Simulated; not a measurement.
# The stack of Ta2CS2 MXene under 2H-WSSe, shifted by two thirds of the diagonal under a gate

How does the stack of Ta2CS2 MXene under 2H-WSSe, shifted by two thirds of the diagonal take up charge from its gate?

Calculated with an electronic-structure code; plane-wave DFT, LDA, built-in PAW.

## (1) Set-up

The cell holds 8 atoms: 3 S, 2 Ta, 1 C, 1 Se and 1 W. Cell: a = 3.238 Å, b = 3.238 Å, c = 56.571 Å, α = 90.0°, β = 90.0°, γ = 120.0°. Regions: layer 1: Ta2CS2 MXene, 5 atoms (2 S, 2 Ta and 1 C); layer 2: 2H-WSSe, 3 atoms (1 Se, 1 W and 1 S). Vacuum lies along c.

## (2) Relaxation

The starting cell is a guess, so the in-plane lattice and the atoms are relaxed first, with the slab cut off from its images along the normal.

Input file input.yaml:

```yaml
crystal:
  lattice:
    - [3.23804, 0.0, 0.0]
    - [-1.61902, 2.8042248985, 0.0]
    - [0.0, 0.0, 56.5712108869]
  atoms:
    - { symbol: S, position: [0.3333333333, 0.6666666667, 0.3871227018] }
    - { symbol: Ta, position: [0.6666666667, 0.3333333333, 0.4186806937] }
    - { symbol: C, position: [0.0, 0.0, 0.4411819837] }
    - { symbol: Ta, position: [0.3333333333, 0.6666666667, 0.4636832736] }
    - { symbol: S, position: [0.6666666667, 0.3333333333, 0.4952412656] }
    - { symbol: Se, position: [0.0, 0.0, 0.5491556145] }
    - { symbol: W, position: [0.6666666667, 0.3333333333, 0.5829310968] }
    - { symbol: S, position: [0.0, 0.0, 0.6128772982] }
  periodic: [true, true, false]
kpoints:
  mp_grid: { grid: [12, 12, 1] }
hamiltonian:
  xc: lda
scf:
  occupations: { method: fermi_dirac, width: 0.05 }
  convergence: { dr2_threshold: 1.0e-09 }
relax:
  f_tol: 0.004
  max_steps: 90
  cell: {}
output:
  write_potential: true
  write_density: true
  volumetric_format: npy
```

The run is started by

```
> dft run input.yaml --threads 4 --pin off --max-ram 12288MiB --backend cpu --events-out ev --progress --plain --runs-dir out
```

Numbers of over 12 decimals in the logs are rounded to 6 here.

Log:

```text
Warning: relax.cell: scf.convergence.dr2_threshold = 1e-9 eV is looser than the 1.54282879719e-10 eV advised for a relaxation that steers and ends on the stress (1e-10 eV for each atom of the cell: 8, times the square of relax.cell.stress_2d_tol = 0.05 N/m over 22.8 Å (the atoms' height at the walk's start and 5 Å past either face), 2.196e-2 GPa, over a crystal's default 0.05). What an SCF threshold leaves in a stress goes as its square root, and in the free energy as the threshold itself, and one threshold admits the most on a small cell: [figures from the program's tests cut] Set scf.convergence.dr2_threshold to 1.54282879719e-10 eV or tighter. [rest of the remark cut]
Engine: dft, aarch64-unknown-linux-gnu
Pseudopotentials: kind: paw
Pseudopotential: S, paw, valence charge 6, recommended cutoff 420 eV (normal), S.paw
Pseudopotential: Ta, paw, valence charge 13, recommended cutoff 420 eV (normal), Ta.paw
Pseudopotential: C, paw, valence charge 4, recommended cutoff 420 eV (normal), C.paw
Pseudopotential: Se, paw, valence charge 16, recommended cutoff 420 eV (normal), Se.paw
Pseudopotential: W, paw, valence charge 14, recommended cutoff 420 eV (normal), W.paw
Functional definition: SPW92
  exchange = slater_x
  correlation = pw_c
Crystal: 8 atoms, lattice volume = 513.677 Å³
Basis set: ecut = 420 eV, 10233 PW (Γ)
Bands: 47, of which v1, the nominal top of the filled ones, is band 39 counted from 1 (38 counted from 0)
Symmetry: 6 space group operations
Space group: P3m1 (ITA 156), of the structure as read, at distance tolerance 8.0e-5 Å
k-points: 19 of 144 (time reversal used)
Non-local potential: S, projectors of the file, l = 0: 2, l = 1: 2, l = 2: 2
Non-local potential: Ta, projectors of the file, l = 0: 3, l = 1: 2, l = 2: 2, l = 3: 1
Non-local potential: C, projectors of the file, l = 0: 2, l = 1: 2, l = 2: 1
Non-local potential: Se, projectors of the file, l = 0: 2, l = 1: 2, l = 2: 3, l = 3: 1
Non-local potential: W, projectors of the file, l = 0: 3, l = 1: 2, l = 2: 2, l = 3: 1
PAW form: soft (Blöchl's): semilocal exchange-correlation on the pseudo side does not see the compensation charge
PAW frozen core: S, regenerated for the run's functional, and the local potential with it (the file was generated under x = pbe(κ = 0.804, μ = 0.219515), c = pbe(β = 0.066725))
PAW frozen core: Ta, regenerated for the run's functional, and the local potential with it (the file was generated under x = pbe(κ = 0.804, μ = 0.219515), c = pbe(β = 0.066725))
PAW frozen core: C, regenerated for the run's functional, and the local potential with it (the file was generated under x = pbe(κ = 0.804, μ = 0.219515), c = pbe(β = 0.066725))
PAW frozen core: Se, regenerated for the run's functional, and the local potential with it (the file was generated under x = pbe(κ = 0.804, μ = 0.219515), c = pbe(β = 0.066725))
PAW frozen core: W, regenerated for the run's functional, and the local potential with it (the file was generated under x = pbe(κ = 0.804, μ = 0.219515), c = pbe(β = 0.066725))
PAW one-centre angular grid: S, 110 points (default); XC on 64 Gauss nodes
PAW one-centre angular grid: Ta, 590 points (default); XC on 64 Gauss nodes
PAW one-centre angular grid: C, 110 points (default); XC on 64 Gauss nodes
PAW one-centre angular grid: Se, 590 points (default); XC on 64 Gauss nodes
PAW one-centre angular grid: W, 590 points (default); XC on 64 Gauss nodes
Initial density: superposition of atomic densities (neutral atoms: chi_scale 0, normalization atom), corrected by the library's trained network
Initial wavefunctions: pseudopotential atomic-orbital guess
Functional: x = slater, c = lda
SCF iter   1: F=—  HF=-37735.788132 eV  |F-HF|=—  |Δ(HF+E_count)|=         —  Δρ=5.24e-3  dr2=5.74e-1  ethr=1.77e-3  ⟨swp⟩=12.8  Hψ=5603  notcnv=0  defer=1
preconditioner: auto → LDOS  [metal: Δε(μ)=0.057 eV  Ē_g=7.467 eV  σ=0.050 eV  W_gap=0.27  n_scr=34 (ndim 8)  ℏωp=10.9 eV  f_vac=0.711  D(μ)=1.88/eV (n_scr^D=14)  β→1.0]
SCF iter   2: F=—  HF=-37736.293266 eV  |F-HF|=—  |Δ(HF+E_count)|=   5.05e-1  Δρ=1.15e-2  dr2=5.08e0  ethr=7.36e-4  ⟨swp⟩=5.4  Hψ=2141  notcnv=0  defer=24  recentre
SCF iter   3: F=—  HF=-37735.743798 eV  |F-HF|=—  |Δ(HF+E_count)|=   5.49e-1  Δρ=2.66e-3  dr2=1.96e-1  ethr=7.36e-4  ⟨swp⟩=5.4  Hψ=2140  notcnv=0  defer=22
SCF iter   4: F=—  HF=-37735.728064 eV  |F-HF|=—  |Δ(HF+E_count)|=   1.57e-2  Δρ=1.27e-3  dr2=1.14e-1  ethr=2.52e-4  ⟨swp⟩=3.9  Hψ=1801  notcnv=0  defer=27
SCF iter   5: F=—  HF=-37735.721532 eV  |F-HF|=—  |Δ(HF+E_count)|=   6.53e-3  Δρ=5.38e-4  dr2=2.92e-2  ethr=1.46e-4  ⟨swp⟩=3.4  Hψ=1532  notcnv=0  defer=28
SCF iter   6: F=—  HF=-37735.720518 eV  |F-HF|=—  |Δ(HF+E_count)|=   1.01e-3  Δρ=2.22e-4  dr2=7.41e-4  ethr=3.74e-5  ⟨swp⟩=2.2  Hψ=1083  notcnv=0  defer=29
SCF iter   7: F=—  HF=-37735.720630 eV  |F-HF|=—  |Δ(HF+E_count)|=   1.12e-4  Δρ=1.40e-4  dr2=2.56e-4  ethr=9.50e-7  ⟨swp⟩=3.2  Hψ=1819  notcnv=0  defer=29
SCF iter   8: F=—  HF=-37735.720637 eV  |F-HF|=—  |Δ(HF+E_count)|=   6.77e-6  Δρ=4.33e-5  dr2=5.65e-5  ethr=3.28e-7  ⟨swp⟩=3.1  Hψ=1427  notcnv=0  defer=29
SCF iter   9: F=—  HF=-37735.720632 eV  |F-HF|=—  |Δ(HF+E_count)|=   4.88e-6  Δρ=2.11e-5  dr2=7.69e-6  ethr=7.25e-8  ⟨swp⟩=2.2  Hψ=1354  notcnv=0  defer=29
SCF iter  10: F=—  HF=-37735.720627 eV  |F-HF|=—  |Δ(HF+E_count)|=   4.99e-6  Δρ=5.62e-6  dr2=3.72e-6  ethr=9.85e-9  ⟨swp⟩=3.3  Hψ=1709  notcnv=0  defer=29
SCF iter  11: F=—  HF=-37735.720663 eV  |F-HF|=—  |Δ(HF+E_count)|=   3.56e-5  Δρ=1.92e-6  dr2=2.76e-8  ethr=4.77e-9  ⟨swp⟩=1.5  Hψ=994  notcnv=0  defer=29
SCF iter  12: F=—  HF=-37735.720663 eV  |F-HF|=—  |Δ(HF+E_count)|=   5.17e-8  Δρ=1.05e-6  dr2=1.66e-8  ethr=3.53e-11  ⟨swp⟩=3.7  Hψ=2226  notcnv=0  defer=29
SCF iter  13: F=—  HF=-37735.720663 eV  |F-HF|=—  |Δ(HF+E_count)|=   2.65e-9  Δρ=1.00e-6  dr2=3.77e-8  ethr=2.13e-11  ⟨swp⟩=3.2  Hψ=1723  notcnv=0  defer=29
SCF iter  14: F=—  HF=-37735.720663 eV  |F-HF|=—  |Δ(HF+E_count)|=   3.42e-9  Δρ=4.01e-7  dr2=4.64e-9  ethr=2.13e-11  ⟨swp⟩=2.8  Hψ=1347  notcnv=0  defer=29
SCF iter  15: F=-37735.720663 eV  HF=-37735.720663 eV  |F-HF|=5.75e-10  |Δ(HF+E_count)|=  3.20e-10  Δρ=1.42e-7  dr2=3.11e-10  ethr=1.28e-12  ⟨swp⟩=11.6  Hψ=7795  notcnv=0
SCF 1 converged in 15 iterations: F = -37735.720663 eV  dr2 = 3.11e-10
  greatest PAW one-centre occupation: 1.000 electrons in one spin orbital (limit 2), on the Ta atom at site 3 (counted from 0), in its partial waves of l = 0
[...]
relax step   5: F+E_penalty+E_count = -37737.16873837 eV  Δ(F+E_penalty+E_count) = -4.446e-3 eV  max|allowed force component| = 1.215e-1 eV/Å  Δτ_max = 0.1976 Å  P = +0.274 N/m  Ω = 504.852 Å³  energy of the carried Pulay correction = +1.093e-3 eV  fix = [c, alpha, beta]  reactions: c +0.000 N/m  (14 SCF iters, accepted)
relax step   6: F+E_penalty+E_count = -37737.17265522 eV  Δ(F+E_penalty+E_count) = -3.917e-3 eV  max|allowed force component| = 1.989e-2 eV/Å  Δτ_max = 0.0950 Å  P = -0.085 N/m  Ω = 505.928 Å³  energy of the carried Pulay correction = +9.586e-4 eV  fix = [c, alpha, beta]  reactions: c -0.000 N/m  (12 SCF iters, accepted)
relax step   7: F+E_penalty+E_count = -37737.17309558 eV  Δ(F+E_penalty+E_count) = -4.404e-4 eV  max|allowed force component| = 8.566e-3 eV/Å  Δτ_max = 0.0223 Å  P = +0.011 N/m  Ω = 505.879 Å³  energy of the carried Pulay correction = +9.648e-4 eV  fix = [c, alpha, beta]  reactions: c +0.000 N/m  (10 SCF iters, accepted)
relax step   8: F+E_penalty+E_count = -37737.17311008 eV  Δ(F+E_penalty+E_count) = -1.450e-5 eV  max|allowed force component| = 5.635e-3 eV/Å  Δτ_max = 0.0060 Å  P = -0.001 N/m  Ω = 505.918 Å³  energy of the carried Pulay correction = +9.599e-4 eV  fix = [c, alpha, beta]  reactions: c -0.000 N/m  (9 SCF iters, accepted)
relax step   9: F+E_penalty+E_count = -37737.17311116 eV  Δ(F+E_penalty+E_count) = -1.077e-6 eV  max|allowed force component| = 4.037e-3 eV/Å  Δτ_max = 0.0004 Å  P = -0.000 N/m  Ω = 505.915 Å³  energy of the carried Pulay correction = +9.603e-4 eV  fix = [c, alpha, beta]  reactions: c -0.000 N/m  (7 SCF iters, accepted)
relax step  10: F+E_penalty+E_count = -37737.17311192 eV  Δ(F+E_penalty+E_count) = -7.604e-7 eV  max|allowed force component| = 2.121e-4 eV/Å  Δτ_max = 0.0002 Å  P = +0.001 N/m  Ω = 505.913 Å³  energy of the carried Pulay correction = +9.605e-4 eV  fix = [c, alpha, beta]  reactions: c +0.000 N/m  (6 SCF iters, accepted)
Initial wavefunctions: pseudopotential atomic-orbital guess (no wavefunctions were taken with the density)
iter 1 solved again at ethr=3.15e-7 eV; its pass at ethr=3.10e-3 eV (dr2=2.46e-4 eV) is discarded
SCF iter   1: F=—  HF=-37737.172115 eV  |F-HF|=—  |Δ(HF+E_count)|=         —  Δρ=1.68e-5  dr2=2.58e-7  ethr=3.15e-7  ⟨swp⟩=6.9  Hψ=10340  notcnv=0
eigensolver tolerance schedule: the retry pair's looser diagonalisation over-reported the residual by 951.07 of it (diagonalisation noise at 0.11 of the residual, at the tolerance the schedule requests for it); recorded, not acted on — ethr = c·dr2/N_el stays at c = 1.0e-1
SCF iter   2: F=—  HF=-37737.172159 eV  |F-HF|=—  |Δ(HF+E_count)|=   4.35e-5  Δρ=3.10e-6  dr2=7.68e-8  ethr=3.31e-10  ⟨swp⟩=5.4  Hψ=3184  notcnv=0
SCF iter   3: F=—  HF=-37737.172159 eV  |F-HF|=—  |Δ(HF+E_count)|=   2.16e-8  Δρ=2.34e-6  dr2=3.34e-7  ethr=9.85e-11  ⟨swp⟩=3.3  Hψ=1973  notcnv=0  recentre
SCF iter   4: F=—  HF=-37737.172159 eV  |F-HF|=—  |Δ(HF+E_count)|=   2.33e-8  Δρ=1.38e-6  dr2=7.16e-8  ethr=9.85e-11  ⟨swp⟩=3.4  Hψ=1717  notcnv=0
SCF iter   5: F=—  HF=-37737.172159 eV  |F-HF|=—  |Δ(HF+E_count)|=   5.76e-9  Δρ=4.43e-7  dr2=4.52e-9  ethr=9.18e-11  ⟨swp⟩=2.7  Hψ=1313  notcnv=0
SCF iter   6: F=-37737.172159 eV  HF=-37737.172159 eV  |F-HF|=9.02e-10  |Δ(HF+E_count)|=  3.42e-10  Δρ=1.01e-7  dr2=8.12e-11  ethr=1.28e-12  ⟨swp⟩=16.0  Hψ=9366  notcnv=0
SCF 11 converged in 6 iterations: F = -37737.172159 eV  dr2 = 8.12e-11
relax step  11: F+E_penalty+E_count = -37737.17215857 eV  Δ(F+E_penalty+E_count) = +9.533e-4 eV  max|allowed force component| = 3.052e-4 eV/Å  Δτ_max = 0.0000 Å  P = -0.006 N/m  Ω = 505.913 Å³  fix = [c, alpha, beta]  reactions: c -0.000 N/m  stress off target by 5.58e-3 N/m on what of the cell is left free  SCF on the basis re-selected at this cell (its energy is not comparable with the rows above)  (6 SCF iters)
basis re-selected at this cell: Δ(F+E_penalty+E_count) = +9.533e-4 eV, ΔP = -0.006 N/m vs the last step (what re-selecting the basis moved, of the pressure what is left beyond the Pulay correction that the steps carried, after the strain that the cell walked since its last selection, with what the two solves' SCF thresholds leave and, on support functions, any second-order correction that the steps lacked; it is no m [...]
WARN: The output density's exchange-correlation potential varies sharply where the density is thin. Do not read a vacuum level from v_tot or v_xc, or from such a field of the output density. On a cell that repeats whose density bears no net charge and no dipole along the vacuum's axis use v_es (v_loc + v_h of the components); under efield.dipole_correction with no amplitude use v_es + v_field, which holds any externa [...]
SCF converged after 6 iterations
Free energy (F): -37737.172159 eV
Harris-Foulkes:  -37737.172159 eV  (|F-HF|=9.02e-10)
Internal energy: -37737.157849 eV  (E = F + TS)
E sigma→0 (E₀):  -37737.165004 eV
Entropy (-TS):   -0.014310 eV (-1.789 meV/atom)
Fermi energy:    -5.700928 eV
--- Per-component energies (eV) ---
  E_band       = -2248.872291
  E_kinetic    = 1724.147790
  E_local      = -608106.454644  (includes V_loc(G=0)·N_el)
  E_nonlocal   = -424.880979
  E_hartree    = 302906.437690
  E_xc         = -1144.785816
  E_vxc        = -1075.779423  (∫ρ·V_xc dr)
  E_paw        = -28233.641406  (= ΣΔE_a)
  E_vpaw       = -178.780737  (= ΣTr[D̂ρ^β])
  E_aug_tail   = -0.000410  (compensation charges beyond the density's cutoff)
  E_ewald      = 295538.479182
  E_core_change = 3.540746  (= ΣΔE_core)
  E_smearing   = -0.014310  (= −TS)
  E_closure    = -0.000000  (closes the sum)
  Σ components = -37737.172159   (vs F -37737.172159, Δ=0.00e0)
--- Forces (eV/Å), atoms counted from 1 ---
  atom   1  S     -0.00000000     0.00000000     0.00023858
  atom   2  Ta    -0.00000000     0.00000000    -0.00011883
  atom   3  C     -0.00000000     0.00000000     0.00019878
  atom   4  Ta     0.00000000    -0.00000000     0.00043618
  atom   5  S      0.00000000    -0.00000000     0.00013857
  atom   6  Se    -0.00000000     0.00000000     0.00017654
  atom   7  W      0.00000000    -0.00000000     0.00015218
  atom   8  S      0.00000000     0.00000000     0.00026913
  max |Σ_I F_I| component: 1.49e-3 eV/Å
--- 2D stress c σ (N/m, compression-positive) ---
       -0.005580       0.000000      -0.000000
       -0.000000      -0.005580       0.000000
       -0.000000       0.000000      -0.000000
  P = ½ c Tr σ = -0.0056 N/m
--- Band table (eV; the first three rows and the last of 19) ---
  k-point 0: bands = [... 35 lower, -6.4535, -6.4535, -6.0485, -5.8437, -5.8437, -5.6148, -3.8548, -3.8548, ... 4 higher]
  k-point 1: bands = [... 35 lower, -6.9189, -6.9155, -6.2480, -5.9323, -5.4739, -5.2246, -3.8823, -3.6665, ... 4 higher]
  k-point 2: bands = [... 35 lower, -7.3079, -7.0674, -6.7470, -6.2335, -5.1620, -4.8529, -3.8338, -3.5203, ... 4 higher]
  k-point 18: bands = [... 35 lower, -8.8789, -8.2208, -5.9358, -4.8156, -4.8106, -4.7739, -4.1726, -2.8426, ... 4 higher]
  the weakly bound empty levels are not read free of the cell's end (no_gap_told)
--- Relaxed structure (10 steps of the walk, 10 accepted, 1 SCFs on fresh bases) ---
  F+E_penalty+E_count = -37737.17215857 eV   max|allowed force component| = 3.052e-4 eV/Å   (the final SCF, on the basis selected at the relaxed cell)
  cell:  # Å, volume = 505.9132 Å³
    - [3.213475, 0, 0]
    - [-1.606738, 2.782951, 0]
    - [0, 0, 56.5712108869]
  atoms:
    - { symbol: S, position: [0.333333, 0.666667, 0.395977] }
    - { symbol: Ta, position: [0.666667, 0.333333, 0.424619] }
    - { symbol: C, position: [-1.1796825671081512e-17, -1.8503717076813695e-17, 0.445340] }
    - { symbol: Ta, position: [0.333333, 0.666667, 0.466147] }
    - { symbol: S, position: [0.666667, 0.333333, 0.494781] }
    - { symbol: Se, position: [-3.1147545228963164e-17, -1.8503717076816702e-17, 0.545832] }
    - { symbol: W, position: [0.666667, 0.333333, 0.575690] }
    - { symbol: S, position: [-4.9419939540478134e-17, -1.8503717076816702e-17, 0.602488] }
```

It took 3.3 min on 4 threads of Arm Neoverse V1, shared host; peak memory 1.1 GiB.

The steps of the relaxation:

```tsv
step	energy less that of the first step (eV)	largest force component (eV/Å)	volume (Å³)
1	0.0000	2.9758	513.68
2	-1.2835	0.8509	504.12
3	-1.3840	0.5921	510.25
4	-1.4436	0.0667	503.76
5	-1.4481	0.1215	504.85
6	-1.4520	0.0199	505.93
7	-1.4524	0.0086	505.88
8	-1.4524	0.0056	505.92
9	-1.4524	0.0040	505.91
10	-1.4524	0.0002	505.91
11*	-1.4515	0.0003	505.91
```

Relaxation steps marked * repeat the geometry before them on a plane-wave basis chosen anew for their cell, so energy and pressure can jump there.

Forces are held to the 6 operations that the run works with; a distortion that breaks them can't arise in this run.

```tsv
cell as run	before	after	change
a (Å)	3.238	3.213	-0.8 %
b (Å)	3.238	3.213	-0.8 %
```

The atoms that moved most (Å, along periodic axes as changes of fractional coordinates times the final cell, across vacuum about the mean position):

```tsv
atom	dx	dy	dz	length
S8	0.000	0.000	-0.588	0.588
S1	0.000	0.000	0.501	0.501
W7	0.000	0.000	-0.410	0.410
Ta2	0.000	0.000	0.336	0.336
C3	0.000	0.000	0.235	0.235
Se6	0.000	0.000	-0.188	0.188
Ta4	0.000	0.000	0.139	0.139
S5	0.000	0.000	-0.026	0.026
```

This step gave:

| Property | Result |
| --- | --- |
| energy at zero smearing | -37737.1650 eV |

The lattice constant a goes from 3.238 to 3.213 Å.

[end of part 1 of 4]

[Logs are printed without paths, hosts, clocks, repeated set-up lines and the standing remarks that a program may print on its own settings, such as how far it seeks lower states.]

[Hosts, paths, dates, database ids (printed as entryN), source tags and the programs' standing remarks are cut or masked in the printed files.]

[Maps of the electrostatic potential energy from the program leave out the sawtooth potential of an applied field or a dipole correction, so their vacuum need not be flat; planar profiles and work functions include it.]
